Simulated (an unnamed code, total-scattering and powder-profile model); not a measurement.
**Local structure from G(r)**

The sample is crystalline Sr3Al. Simulated PDF in the usual small-box form: Gaussian pair peaks weighted by bi bj/⟨b⟩² (atomic numbers for X-rays), the baseline −4πρ₀r, resolution damping and a Fourier cut at Qmax. Settings: neutron weights, Uiso Sr 0.0034, Al 0.0052 Å², Qmax 30 Å⁻¹, Qdamp 0.017 Å⁻¹, Qbroad 0.017 Å⁻¹, δ₂ 1 Å², r up to 12.0 Å.

| r (Å) | G (Å⁻²) |
| --- | --- |
| 0.90 | -0.27 |
| 1.05 | -0.34 |
| 1.20 | -0.41 |
| 1.35 | -0.43 |
| 1.50 | -0.47 |
| 1.65 | -0.56 |
| 1.80 | -0.59 |
| 2.10 | -0.69 |
| 2.25 | -0.76 |
| 2.40 | -0.76 |
| 2.55 | -0.80 |
| 2.70 | -0.91 |
| 2.85 | -0.94 |
| 3.00 | -0.92 |
| 3.15 | -1.02 |
| 3.30 | -1.16 |
| 3.45 | -0.95 |
| 3.60 | 4.64 |
| 3.75 | 6.68 |
| 3.90 | -0.96 |
| 4.05 | -1.12 |
| 4.35 | 2.38 |
| 4.50 | -1.35 |
| 4.65 | -1.56 |
| 4.80 | -1.56 |
| 4.95 | -1.56 |
| 5.10 | -1.65 |
| 5.25 | -1.75 |
| 5.40 | -1.75 |
| 5.55 | -1.73 |
| 5.70 | -1.83 |
| 5.85 | -0.91 |
| 6.00 | 7.66 |
| 6.15 | 1.35 |
| 6.30 | -1.92 |
| 6.60 | -2.14 |
| 6.75 | -2.08 |
| 6.90 | 0.10 |
| 7.05 | 12.74 |
| 7.20 | 2.61 |
| 7.35 | 2.45 |
| 7.50 | -0.58 |
| 7.65 | -2.49 |
| 7.80 | -2.50 |
| 7.95 | -2.52 |
| 8.10 | -2.65 |
| 8.25 | -2.65 |
| 8.40 | -1.38 |
| 8.55 | 0.56 |
| 8.85 | -2.82 |
| 9.00 | -2.70 |
| 9.15 | 0.39 |
| 9.30 | 8.63 |
| 9.45 | 6.40 |
| 9.60 | 4.93 |
| 9.75 | -2.68 |
| 9.90 | -3.29 |
| 10.05 | -3.27 |
| 10.20 | -2.94 |
| 10.35 | 3.52 |
| 10.50 | 5.17 |
| 10.65 | -2.96 |
| 10.80 | -3.33 |
| 11.10 | 8.46 |
| 11.25 | -2.23 |
| 11.40 | -3.69 |
| 11.55 | -3.59 |
| 11.70 | -3.67 |
| 11.85 | -3.58 |
| 12.00 | 0.18 |

**Question.** Assign the peaks at low r and give the coordination.

| maximum (Å) | G (Å⁻²) | heaviest pairs near it |
| --- | --- | --- |
| 3.69 | 8.9 | Sr–Sr 3.690 Å, 5.3 per Sr on average; Sr–Al 3.690 Å, 2.7 per Sr on average |
| 4.26 | 5.1 | Sr–Sr 4.260 Å, 4 per Sr on average; Sr–Al 4.260 Å, 2 per Sr on average |

Weights bi bj/⟨b⟩² an atom pair: Sr–Sr 1.31, Sr–Al 0.64, Al–Al 0.32.

Below the shortest distance G follows −4πρ₀r with ρ₀ = 0.0259 Å⁻³, a slope of -0.325 Å⁻³. The cut at Qmax adds ripples of period 2π/Qmax = 0.21 Å.

The structure:

Space group Fm-3m (no. 225), a = 8.5210 Å.

| site | atom | x | y | z |
| --- | --- | --- | --- | --- |
| 8c | Sr | 1/4 | 1/4 | 3/4 |
| 4b | Sr | 1/2 | 0 | 0 |
| 4a | Al | 0 | 0 | 0 |

A made-up structure: cell and coordinates come from a PBE relaxation of a made-up starting structure.

Measured cost: 1.4 s on 4 threads of Intel Xeon 6975P-C (Granite Rapids), shared host (unnamed code, cell relaxation, PBE, Sr3Al, 4 atoms, k-mesh 6×6×6, cutoff 420 eV).

[A formula made up here can match a known compound.]
